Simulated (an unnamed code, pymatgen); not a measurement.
# LiCu₃S₃: diffraction from a script

Aim: the powder lines of LiCu3S3, from the structure by a short script. The structure is made up (other elements in a known structure type) and was relaxed with DFT (PBE) in that symmetry; it need not be stable.

Library: pymatgen 2026.9.24; kinematic powder X-ray diffraction, neutral independent atoms without anomalous dispersion, Lorentz-polarisation factor of an unpolarised beam without monochromator.

## Run 1: Cu Kα1 X-rays, λ = 1.54056 Å

sample.cif:

```cif
data_sample
_cell_length_a 4.77893
_cell_length_b 4.77893
_cell_length_c 4.77893
_cell_angle_alpha 90.0000
_cell_angle_beta 90.0000
_cell_angle_gamma 90.0000
_space_group_name_H-M_alt 'Pm-3m'
_space_group_IT_number 221
loop_
_space_group_symop_operation_xyz
  'x,y,z'
  '-x,-y,-z'
  '-y,x,z'
  'y,-x,-z'
  '-x,-y,z'
  'x,y,-z'
  'y,-x,z'
  '-y,x,-z'
  'x,-y,-z'
  '-x,y,z'
  '-y,-x,-z'
  'y,x,z'
  '-x,y,-z'
  'x,-y,z'
  'y,x,-z'
  '-y,-x,z'
  'z,x,y'
  '-z,-x,-y'
  'z,-y,x'
  '-z,y,-x'
  'z,-x,-y'
  '-z,x,y'
  'z,y,-x'
  '-z,-y,x'
  '-z,x,-y'
  'z,-x,y'
  '-z,-y,-x'
  'z,y,x'
  '-z,-x,y'
  'z,x,-y'
  '-z,y,x'
  'z,-y,-x'
  'y,z,x'
  '-y,-z,-x'
  'x,z,-y'
  '-x,-z,y'
  '-y,z,-x'
  'y,-z,x'
  '-x,z,y'
  'x,-z,-y'
  '-y,-z,x'
  'y,z,-x'
  '-x,-z,-y'
  'x,z,y'
  'y,-z,-x'
  '-y,z,x'
  'x,-z,y'
  '-x,z,-y'
loop_
_atom_site_label
_atom_site_type_symbol
_atom_site_fract_x
_atom_site_fract_y
_atom_site_fract_z
_atom_site_occupancy
  Cu1 Cu 0.500000 0.000000 0.000000 1
  S1 S 0.000000 0.500000 0.500000 1
  Li1 Li 0.500000 0.500000 0.500000 1
```

run.py:

```python
from pymatgen.analysis.diffraction.xrd import XRDCalculator
from pymatgen.core import Structure

s = Structure.from_file("sample.cif")
print(s.composition.formula, "|", len(s), "sites | density %.3f g/cm^3" % s.density)
calc = XRDCalculator(wavelength="CuKa1", debye_waller_factors={"Cu": 1.0, "S": 1.15, "Li": 2.02})
pat = calc.get_pattern(s, two_theta_range=(10, 60))
rows = sorted(zip(pat.y, pat.x, pat.d_hkls, pat.hkls), key=lambda r: -r[0])[:25]
print("the strongest lines\n     I   2theta       d  hkl")
for i, tt, d, hkls in rows:
    print("%6.1f %8.3f %7.4f  " % (i, tt, d) + " ".join("(" + " ".join(map(str, h["hkl"])) + ")x%d" % h["multiplicity"] for h in hkls))
```

```console
$ python run.py
```

```text
Li1 Cu3 S3 | 7 sites | density 4.470 g/cm^3
the strongest lines
     I   2theta       d  hkl
 100.0   37.612  2.3895  (2 0 0)x6
  58.2   54.245  1.6896  (2 2 0)x12
  54.8   26.352  3.3792  (1 1 0)x12
  27.7   32.422  2.7591  (1 1 1)x8
  19.5   46.509  1.9510  (2 1 1)x24
   5.2   18.551  4.7789  (1 0 0)x6
   3.1   42.251  2.1372  (2 1 0)x24
   1.4   57.835  1.5930  (2 2 1)x24 (3 0 0)x6
```

It took 1.5 s on 4 threads of Arm Neoverse V2 (shared host), peak memory 0.18 GiB.

8 lines are printed; the strongest is 200 at 37.61° (d = 2.389 Å).

## Run 2: Cu Kα1 X-rays, λ = 1.54056 Å, another structure (LiCu3S3, P4mm)

Changes to run.py:

```diff
@@ -2 +2 @@
-from pymatgen.core import Structure
+from pymatgen.core import Lattice, Structure
@@ -4 +4,10 @@
-s = Structure.from_file("sample.cif")
+s = Structure.from_spacegroup(
+    "P4mm", Lattice.tetragonal(3.34359, 10.24841),
+    ["Cu", "Cu", "Cu", "S", "S", "S", "Li"],
+    [[0, 0, 0.54128],
+     [0.5, 0.5, 0.25477],
+     [0, 0, 0.99438],
+     [0.5, 0.5, 0.49255],
+     [0, 0, 0.20332],
+     [0, 0, 0.78602],
+     [0.5, 0.5, 0.74058]], tol=1e-3)
```

```console
$ python run.py
```

```text
Li1 Cu3 S3 | 7 sites | density 4.258 g/cm^3
the strongest lines
     I   2theta       d  hkl
 100.0   38.028  2.3643  (1 1 0)x4
  52.8   28.048  3.1787  (1 0 1)x8
  49.9   31.934  2.8002  (1 0 2)x8
  42.6   52.632  1.7375  (1 1 4)x8
  40.8   34.993  2.5621  (0 0 4)x2
  35.3   52.309  1.7475  (1 0 5)x8
  28.9   54.871  1.6718  (2 0 0)x4
  27.6   26.638  3.3436  (1 0 0)x4
  22.9   26.063  3.4161  (0 0 3)x2
  16.0   46.684  1.9441  (1 1 3)x8
   6.1   17.291  5.1242  (0 0 2)x2
   4.4   39.067  2.3038  (1 1 1)x8
   3.7   44.514  2.0337  (1 0 4)x8
   2.6   42.054  2.1468  (1 1 2)x8
   2.2   59.652  1.5487  (1 1 5)x8
   1.6   44.148  2.0497  (0 0 5)x2
   1.3   55.659  1.6500  (2 0 1)x8
   0.9   57.979  1.5893  (2 0 2)x8
   0.3   53.611  1.7081  (0 0 6)x2
   0.1   37.611  2.3895  (1 0 3)x8
```

It took 1.4 s on 4 threads of Arm Neoverse V2, on a shared host, peak memory 0.18 GiB.

20 lines are printed; the strongest is 110 at 38.03° (d = 2.364 Å).

**Reading.** The cell of run 1 is cubic, Pm-3m. In the true structure no condition holds for general hkl: the lattice is primitive. The space group sets no further condition on zones or rows. Absences alone leave P23, Pm-3, P432, P-43m and Pm-3m; intensities must choose among them.

[Logs are printed without paths, hosts, clocks, repeated set-up lines and the standing remarks that a program may print on its own settings, such as how far it seeks lower states.]

[A formula made up here can match a known compound.]
